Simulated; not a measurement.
**Simulated STM of V(110)-(rectangular two-atom cell)-In, longbridge site**

What would an STM show on V(110)-(rectangular two-atom cell)-In, longbridge site at several biases?

Method: plane-wave DFT, PBE, built-in PAW, in the first sound run; inputs show where later runs differ.

Most raw output is cut from this account.

### Step 1. The structure

The cell holds 9 atoms: 8 V and 1 In. Cell: a = 4.271 Å, b = 3.020 Å, c = 26.008 Å, α = 90.0°, β = 90.0°, γ = 90.0°. Vacuum lies along c.

### Step 2. Relaxing the slab

The structure is relaxed first, because levels and dipoles at a surface follow the positions of the outer atoms.

File input.yaml:

```yaml
crystal:
  lattice:
    - [4.2709249584, 0.0, 0.0]
    - [0.0, 3.02, 0.0]
    - [0.0, 0.0, 26.0084058848]
  atoms:
    - { symbol: V, position: [0.0, 0.0, 0.3268174158] }
    - { symbol: V, position: [0.5, 0.5, 0.3268174158] }
    - { symbol: V, position: [0.0, 0.5, 0.4089240427] }
    - { symbol: V, position: [0.5, 0.0, 0.4089240427] }
    - { symbol: V, position: [0.0, 0.0, 0.4910306697] }
    - { symbol: V, position: [0.5, 0.5, 0.4910306697] }
    - { symbol: V, position: [0.0, 0.5, 0.5731372966] }
    - { symbol: V, position: [0.5, 0.0, 0.5731372966] }
    - { symbol: In, position: [0.0, 0.0, 0.6731825842] }
kpoints:
  mp_grid: { grid: [7, 9, 1] }
hamiltonian:
  xc: pbe
scf:
  occupations: { method: fermi_dirac, width: 0.1 }
  convergence: { dr2_threshold: 1.0e-08 }
efield:
  axis: 3
  dipole_correction: true
  ramp_position: 0.97
  ramp_width: 0.06
relax:
  f_tol: 0.015
  max_steps: 90
  constraints: [{ sites: [0, 1, 2, 3] }]
output:
  write_potential: true
  write_density: true
  volumetric_format: npy
```

On the command line:

```sh
dft run input.yaml --threads 2 --pin off --max-ram 3072MiB --backend cpu --events-out ev --progress --plain --runs-dir out
```

The job ended after 3.9 min (2 threads of Arm Neoverse N1, shared host; peak memory 0.85 GiB; 7.6 min of CPU time).

This run has no spin polarisation, although V can carry a moment.

Step by step:

| step | energy less that of the first step (eV) | largest force component (eV/Å) |
| --- | --- | --- |
| 1 | 0.0000 | 0.3075 |
| 2 | -0.0747 | 0.1697 |
| 3 | -0.0872 | 0.0216 |
| 4 | -0.0874 | 0.0154 |
| 5 | -0.0875 | 0.0118 |

The run keeps the 4 symmetry operations that it works with, so distortions that break them were not tested.

The atoms that moved most (Å):

| atom | dx | dy | dz | length |
| --- | --- | --- | --- | --- |
| In9 | 0.000 | 0.000 | -0.286 | 0.286 |
| V8 | 0.000 | 0.000 | -0.172 | 0.172 |
| V7 | 0.000 | 0.000 | -0.164 | 0.164 |
| V5 | 0.000 | 0.000 | -0.048 | 0.048 |
| V6 | 0.000 | 0.000 | -0.037 | 0.037 |

Numbers from this step:

| Item | Value |
| --- | --- |
| energy at zero smearing | -28893.8457 eV |
| work function, upper face | 4.449 eV |
| work function, lower face | 4.801 eV |
| dipole along the normal | 0.02509 e·Å |
| step between the vacuum levels | -0.3519 eV |

The relaxation took 5 steps and lowered the energy by 0.087 eV; the largest force on the free atoms ends at 0.012 eV/Å.

The work function of the upper face is 4.45 eV.

### Step 3. Images and spectra

This step: plane-wave DFT, PBE, built-in PAW; Tersoff-Hamann images.

In the Tersoff-Hamann model the current follows the density of the states between the Fermi level and the bias, at the tip's place. That density is a faint tail, so the mesh is dense, empty bands are added and converged tightly, and narrow windows give the spectrum.

File input.yaml:

```yaml
crystal:
  lattice:
    - [4.2709249584, 0.0, 0.0]
    - [0.0, 3.02, 0.0]
    - [0.0, 0.0, 26.0084058848]
  atoms:
    - { symbol: V, position: [0.0, 0.0, 0.3268174158] }
    - { symbol: V, position: [0.5, 0.5, 0.3268174158] }
    - { symbol: V, position: [0.0, 0.5, 0.4089240427] }
    - { symbol: V, position: [0.5, 0.0, 0.4089240427] }
    - { symbol: V, position: [0.0, 0.0, 0.4891766725] }
    - { symbol: V, position: [0.5, 0.5, 0.4896008971] }
    - { symbol: V, position: [0.0, 0.5, 0.5668327023] }
    - { symbol: V, position: [0.5, 0.0, 0.5665211121] }
    - { symbol: In, position: [0.0, 0.0, 0.6621745872] }
kpoints:
  mp_grid: { grid: [14, 20, 1] }
hamiltonian:
  xc: pbe
scf:
  occupations: { method: fermi_dirac, width: 0.05 }
  convergence: { dr2_threshold: 1.0e-09 }
  n_extra_bands: 20
efield:
  axis: 3
  dipole_correction: true
  ramp_position: 0.97
  ramp_width: 0.06
output:
  band_densities:
    - { e_range: [-0.3, 0] }
    - { e_range: [-1.0, 0] }
    - { e_range: [-2.0, 0] }
    - { e_range: [0, 0.3] }
    - { e_range: [0, 1.0] }
    - { e_range: [0, 2.0] }
    - { e_range: [-2.0, -1.8] }
    - { e_range: [-1.8, -1.6] }
    - { e_range: [-1.6, -1.4] }
    - { e_range: [-1.4, -1.2] }
    - { e_range: [-1.2, -1.0] }
    - { e_range: [-1.0, -0.8] }
    - { e_range: [-0.8, -0.6] }
    - { e_range: [-0.6, -0.4] }
    - { e_range: [-0.4, -0.2] }
    - { e_range: [-0.2, 0.0] }
    - { e_range: [0.0, 0.2] }
    - { e_range: [0.2, 0.4] }
    - { e_range: [0.4, 0.6] }
    - { e_range: [0.6, 0.8] }
    - { e_range: [0.8, 1.0] }
    - { e_range: [1.0, 1.2] }
    - { e_range: [1.2, 1.4] }
    - { e_range: [1.4, 1.6] }
    - { e_range: [1.6, 1.8] }
    - { e_range: [1.8, 2.0] }
  band_residual_tolerance: 0.0001
  dos: { projected: true, e_range: [-5, 4] }
  write_potential: true
  write_density: true
  volumetric_format: npy
```

It took 7.2 min on 2 threads; peak memory 2.4 GiB; 14 min of CPU time.

This step gave:

```
energy at zero smearing        : -28893.8529 eV
work function, upper face      : 4.469 eV
work function, lower face      : 4.841 eV
dipole along the normal        : 0.02654 e·Å
decay constant at -0.3 V       : 1.147 Å⁻¹
decay constant at -1 V         : 1.150 Å⁻¹
decay constant at -2 V         : 1.165 Å⁻¹
decay constant at +0.3 V       : 1.137 Å⁻¹
decay constant at +1 V         : 1.073 Å⁻¹
decay constant at +2 V         : 1.043 Å⁻¹
step between the vacuum levels : -0.3724 eV
```

Tip height over the top atom over a1 and a2. Constant current at the density 9.133e-05 e/Å^3, sample bias +0.3 V.

Ten even steps from '_' (2.58 Å) to '@' (3.22 Å):
```
@@@@@@@@@@%%%%####**++++====------====++++**####%%%%@@@@@@@@
@@@@@@@@@@%%%%####**++++==----------==++++**####%%%%@@@@@@@@
@@@@@@@@@@%%%%##****++====----------====++****##%%%%@@@@@@@@
@@@@@@@@%%%%####****++==------::------==++****####%%%%@@@@@@
@@@@@@%%%%%%####**++++==----::::::----==++++**####%%%%%%@@@@
%%%%%%%%%%####****++==----::::::::::----==++****####%%%%%%%%
%%%%%%%%######**++++==--::::......::::--==++++**######%%%%%%
%%%%%%######****++==----::..........::----==++****######%%%%
%%%%######****++++==--::....______....::--==++++****######%%
##########****++====--::..__________..::--====++****########
########****++++==----::..__________..::----==++++****######
########****++++==--::::..__________..::::--==++++****######
########****++++==----::..__________..::----==++++****######
##########****++====--::..__________..::--====++****########
%%%%######****++++==--::....______....::--==++++****######%%
%%%%%%######****++==----::..........::----==++****######%%%%
%%%%%%%%######**++++==--::::......::::--==++++**######%%%%%%
%%%%%%%%%%####****++==----::::::::::----==++****####%%%%%%%%
@@@@@@%%%%%%####**++++==----::::::----==++++**####%%%%%%@@@@
@@@@@@@@%%%%####****++==------::------==++****####%%%%@@@@@@
@@@@@@@@@@%%%%##****++====----------====++****##%%%%@@@@@@@@
@@@@@@@@@@%%%%####**++++==----------==++++**####%%%%@@@@@@@@
@@@@@@@@@@%%%%####**++++====------====++++**####%%%%@@@@@@@@
@@@@@@@@@@%%%%####**++++====------====++++**####%%%%@@@@@@@@
```
Columns: a1 from 0 to 0.967; rows upwards: a2 from 0 to 0.958.

Tip height over the top atom over a1 and a2. Constant current at the density 4.341e-05 e/Å^3, sample bias +2 V.

Values in Å, 12 rows by 16 columns, each cell a mean:
```
4.61 4.61 4.59 4.56 4.52 4.49 4.45 4.43 4.42 4.44 4.47 4.50 4.54 4.57 4.60 4.61
4.60 4.60 4.58 4.55 4.51 4.48 4.44 4.42 4.41 4.43 4.46 4.49 4.53 4.56 4.59 4.60
4.59 4.58 4.56 4.53 4.50 4.46 4.43 4.40 4.40 4.41 4.44 4.48 4.51 4.54 4.57 4.58
4.56 4.56 4.54 4.51 4.48 4.44 4.41 4.39 4.38 4.39 4.42 4.46 4.49 4.52 4.55 4.56
4.55 4.54 4.52 4.49 4.46 4.42 4.39 4.37 4.37 4.38 4.41 4.44 4.47 4.51 4.53 4.54
4.54 4.53 4.51 4.48 4.45 4.42 4.38 4.36 4.36 4.37 4.40 4.43 4.47 4.50 4.52 4.53
4.54 4.53 4.51 4.49 4.45 4.42 4.39 4.37 4.36 4.37 4.40 4.43 4.47 4.50 4.52 4.54
4.55 4.55 4.53 4.50 4.47 4.43 4.40 4.38 4.37 4.39 4.41 4.45 4.48 4.51 4.54 4.55
4.58 4.57 4.55 4.52 4.49 4.45 4.42 4.39 4.39 4.40 4.43 4.47 4.50 4.53 4.56 4.57
4.60 4.59 4.57 4.54 4.50 4.47 4.43 4.41 4.41 4.42 4.45 4.48 4.52 4.55 4.58 4.59
4.61 4.60 4.58 4.55 4.52 4.48 4.45 4.43 4.42 4.43 4.46 4.50 4.54 4.57 4.59 4.61
4.62 4.61 4.59 4.56 4.53 4.49 4.45 4.43 4.43 4.44 4.47 4.51 4.54 4.58 4.60 4.61
```
Columns: a1 from 0 to 0.967; rows upwards: a2 from 0 to 0.958.

Tip height over the top atom over a1 and a2. Constant current at the density 7.024e-04 e/Å^3, sample bias -1 V.

Ten even steps from '0' (2.61 Å) to '9' (3.20 Å):
```
999998876543221112234567889999
999998776543221112234567789999
999988776543211111234567788999
999988776543211111234567788999
999988766543211011234566788999
999888765543210001234556788899
999887765433210001233456778899
998887765432110001123456778889
998887765432100000123456778889
888887665432100000123456678888
888887665432100000123456678888
888877665432100000123456677888
888887665432100000123456678888
888887665432100000123456678888
998887765432100000123456778889
998887765432110001123456778889
999887765433210001233456778899
999888765543210001234556788899
999988766543211011234566788999
999988776543211111234567788999
999988776543211111234567788999
999998776543221112234567789999
999998876543221112234567889999
999998876543221112234567889999
```
Columns: a1 from 0 to 0.967; rows upwards: a2 from 0 to 0.958.

Tip height over the top atom over a1 and a2. Constant current at the density 2.294e-05 e/Å^3, sample bias -1 V.

Ten even steps from '0' (4.37 Å) to '9' (4.60 Å):
```
999988765432110001123456788999
999988765432110001123456788999
999988765432110001123456788999
999987765432110001123456778999
999987765432110001123456778999
999887765432100000123456778899
999887665432100000123456678899
999887655432100000123455678899
999887654332100000123345678899
999887654322100000122345678899
998887654322100000122345678889
998887654322100000122345678889
998887654322100000122345678889
999887654322100000122345678899
999887654332100000123345678899
999887655432100000123455678899
999887665432100000123456678899
999887765432100000123456778899
999987765432110001123456778999
999987765432110001123456778999
999988765432110001123456788999
999988765432110001123456788999
999988765432110001123456788999
999988765432110001123456788999
```
Columns: a1 from 0 to 0.967; rows upwards: a2 from 0 to 0.958.

Density over a1 and a2. Constant height 4.5 Å over the top atom, sample bias +1 V.

Ten even steps from '_' (1.23 × 1e-5 e/Å³) to '@' (2.09 × 1e-5 e/Å³):
```
@@@@@@@@%%####**++==----::::::..::::::----==++**####%%@@@@@@
@@@@@@@@%%####**++==----::::......::::----==++**####%%@@@@@@
@@@@@@%%%%##**++++==--::::::......::::::--==++++**##%%%%@@@@
@@@@%%%%####**++====--::::..........::::--====++**####%%%%@@
%%%%%%%%##****++==----::..............::----==++****##%%%%%%
%%%%%%####**++++==--::::..............::::--==++++**####%%%%
%%######****++==----::......______......::----==++****######
######****++++==--::::....__________....::::--==++++****####
######****++====--::::..______________..::::--====++****####
####****++++==----::....______________....::----==++++****##
********++++==----::....______________....::----==++++******
********++++==----::....______________....::----==++++******
********++++==----::....______________....::----==++++******
####****++++==----::....______________....::----==++++****##
######****++====--::::..______________..::::--====++****####
######****++++==--::::....__________....::::--==++++****####
%%######****++==----::......______......::----==++****######
%%%%%%####**++++==--::::..............::::--==++++**####%%%%
%%%%%%%%##****++==----::..............::----==++****##%%%%%%
@@@@%%%%####**++====--::::..........::::--====++**####%%%%@@
@@@@@@%%%%##**++++==--::::::......::::::--==++++**##%%%%@@@@
@@@@@@@@%%####**++==----::::......::::----==++**####%%@@@@@@
@@@@@@@@%%####**++==----::::::..::::::----==++**####%%@@@@@@
@@@@@@@@%%####**++==----::::::::::::::----==++**####%%@@@@@@
```
Columns: a1 from 0 to 0.967; rows upwards: a2 from 0 to 0.958.

Table of local density of states 4 A over the top atom by energy, zero at the Fermi level; values in e/(Å³ eV):

| energy (eV) | mean over the cell | over In (atom 9) |
| --- | --- | --- |
| -1.90 | 5.1e-6 | 4.9e-6 |
| -1.70 | 3.8e-6 | 4.3e-6 |
| -1.50 | 2.5e-6 | 3.1e-6 |
| -1.30 | 3.2e-6 | 4.3e-6 |
| -1.10 | 1.3e-5 | 2.2e-5 |
| -0.90 | 1.6e-5 | 2.7e-5 |
| -0.70 | 1.2e-4 | 1.5e-4 |
| -0.50 | 1.1e-4 | 1.5e-4 |
| -0.30 | 8.4e-5 | 1.1e-4 |
| -0.10 | 4.0e-5 | 5.2e-5 |
| 0.10 | 3.1e-5 | 4.7e-5 |
| 0.30 | 2.8e-5 | 3.6e-5 |
| 0.50 | 5.0e-5 | 6.4e-5 |
| 0.70 | 5.8e-5 | 8.1e-5 |
| 0.90 | 7.2e-5 | 1.0e-4 |
| 1.10 | 8.0e-5 | 1.1e-4 |
| 1.30 | 6.9e-5 | 1.1e-4 |
| 1.50 | 8.0e-5 | 1.3e-4 |
| 1.70 | 7.2e-5 | 9.9e-5 |
| 1.90 | 7.7e-5 | 9.5e-5 |

States from -0.3 to 0 eV. Table of planar mean of the window's density by height over the top atom:

| height over the top atom (Å) | planar mean of the window's density (e/Å³) |
| --- | --- |
| 1.50 | 0.00387 |
| 1.75 | 0.00251 |
| 2.00 | 0.00156 |
| 2.25 | 9.4e-4 |
| 2.50 | 5.6e-4 |
| 2.75 | 3.3e-4 |
| 3.00 | 1.9e-4 |
| 3.25 | 1.1e-4 |
| 3.50 | 6.3e-5 |
| 3.75 | 3.6e-5 |
| 4.00 | 2.0e-5 |
| 4.25 | 1.1e-5 |
| 4.50 | 6.3e-6 |
| 4.75 | 3.5e-6 |
| 5.00 | 1.9e-6 |
| 5.25 | 1.1e-6 |
| 5.50 | 6.0e-7 |
| 5.75 | 3.3e-7 |
| 6.00 | 1.8e-7 |
| 6.25 | 1.0e-7 |
| 6.50 | 5.6e-8 |
| 6.75 | 3.1e-8 |
| 7.00 | 1.8e-8 |

Projected DOS per atom over height of the atomic layer and energy from the Fermi level. Layers: V2 V2 V2 V2 In from below.

Ten even steps from '_' (0.08 states/eV) to '@' (2.83 states/eV), each cell a mean:
```
@@@@%%%%..
@@%%**%%..
##====++..
**--::==::
==....--..
--::..==::
++::::==..
##++==**::
@@++++**::
##**++##--
%%%%%%**..
..::--::__
----::--..
========..
--==++==__
..----::__
....::..__
________..
__________
__________
________..
________..
```
Columns: height of the atomic layer (Å) from 8.5 to 17.2 (not evenly spaced); rows upwards: energy from the Fermi level (eV) from -4.97 to 2.52.

Band density in the ca plane at fractional y = 0.000, with atoms of V and In within 0.2 Å of it.

Ten steps, logarithmic in the rise over the least value, from '0' (0.00 Å⁻³) to '9' (0.58 Å⁻³), each cell a mean:
```
79864322333468743322222112222210000000000000
46532222333245422233332211122210000000000000
33322223332233222234332211222110000000000000
33322235433332222355432111111100000000000000
33223468753332234688642111110000000000000000
33223479864332234799742111110000000000000000
33222357633332233577532111111000000000000000
33322224332233222344432211111100000000000000
34422222332234322233332211122110000000000000
57743222333357522222222111122210000000000000
89974322233579853322222112222211000000000000
```
Columns run along c (16.0 Å, from fractional 0.31 to 0.92 of the cell), rows up along a (4.3 Å). Atoms in or near the plane, at fractional coordinates: V at (0.33, 0.00), V at (0.41, 0.50), V at (0.49, 0.00), V at (0.57, 0.50), In at (0.66, 0.00).

Band density in the ca plane at fractional y = 0.000, with atoms of V and In within 0.2 Å of it.

Values in Å⁻³, 6 rows by 16 columns, each cell a mean:
```
0.6 0.2 0.1 0.1 0.3 0.2 0.1 0.1 0.0 0.0 0.0 0.0 0.0 0.0 0.0 0.0
0.1 0.0 0.1 0.1 0.1 0.1 0.1 0.1 0.0 0.0 0.0 0.0 0.0 0.0 0.0 0.0
0.1 0.1 0.7 0.3 0.1 0.1 0.6 0.5 0.0 0.0 0.0 0.0 0.0 0.0 0.0 0.0
0.1 0.1 0.4 0.2 0.1 0.1 0.4 0.3 0.0 0.0 0.0 0.0 0.0 0.0 0.0 0.0
0.1 0.1 0.1 0.1 0.1 0.1 0.1 0.1 0.0 0.0 0.0 0.0 0.0 0.0 0.0 0.0
1.0 0.3 0.1 0.1 0.5 0.4 0.1 0.1 0.0 0.0 0.1 0.0 0.0 0.0 0.0 0.0
```
Columns run along c (16.0 Å, from fractional 0.31 to 0.92 of the cell), rows up along a (4.3 Å). Atoms in or near the plane, at fractional coordinates: V at (0.33, 0.00), V at (0.41, 0.50), V at (0.49, 0.00), V at (0.57, 0.50), In at (0.66, 0.00).

Band density in the ca plane at fractional y = 0.000, with atoms of V and In within 0.2 Å of it.

Values in Å⁻³, 6 rows by 16 columns, each cell a mean:
```
1.0 0.3 0.1 0.1 0.6 0.4 0.1 0.1 0.0 0.0 0.1 0.0 0.0 0.0 0.0 0.0
0.1 0.1 0.2 0.1 0.1 0.1 0.2 0.1 0.0 0.0 0.0 0.0 0.0 0.0 0.0 0.0
0.1 0.1 1.1 0.5 0.1 0.1 1.0 0.8 0.0 0.0 0.0 0.0 0.0 0.0 0.0 0.0
0.1 0.1 0.7 0.3 0.1 0.1 0.6 0.5 0.0 0.0 0.0 0.0 0.0 0.0 0.0 0.0
0.2 0.1 0.1 0.1 0.2 0.1 0.1 0.1 0.0 0.0 0.0 0.0 0.0 0.0 0.0 0.0
1.4 0.4 0.1 0.1 0.9 0.6 0.1 0.1 0.0 0.1 0.1 0.0 0.0 0.0 0.0 0.0
```
Columns run along c (16.0 Å, from fractional 0.31 to 0.92 of the cell), rows up along a (4.3 Å). Atoms in or near the plane, at fractional coordinates: V at (0.33, 0.00), V at (0.41, 0.50), V at (0.49, 0.00), V at (0.57, 0.50), In at (0.66, 0.00).

By hand: a state at energy E under a flat barrier decays with κ = 0.512 √(barrier in eV) Å⁻¹. For the window at +0.3 V the mean barrier is 4.47 − (+0.15) = 4.32 eV, so κ = 1.06 Å⁻¹ for states at the zone centre; the fit gives 1.14 Å⁻¹. It is larger, as for states with momentum along the surface, which decay faster.

Over the biases and setpoints the corrugation runs from 0.19 to 0.67 Å.

(Part 1 of 2 ends here.)

[Logs are printed without paths, hosts, clocks, repeated set-up lines and the standing remarks that a program may print on its own settings, such as how far it seeks lower states.]

[Hosts, paths, dates, database ids (printed as entryN), source tags and the programs' standing remarks are cut or masked in the printed files.]
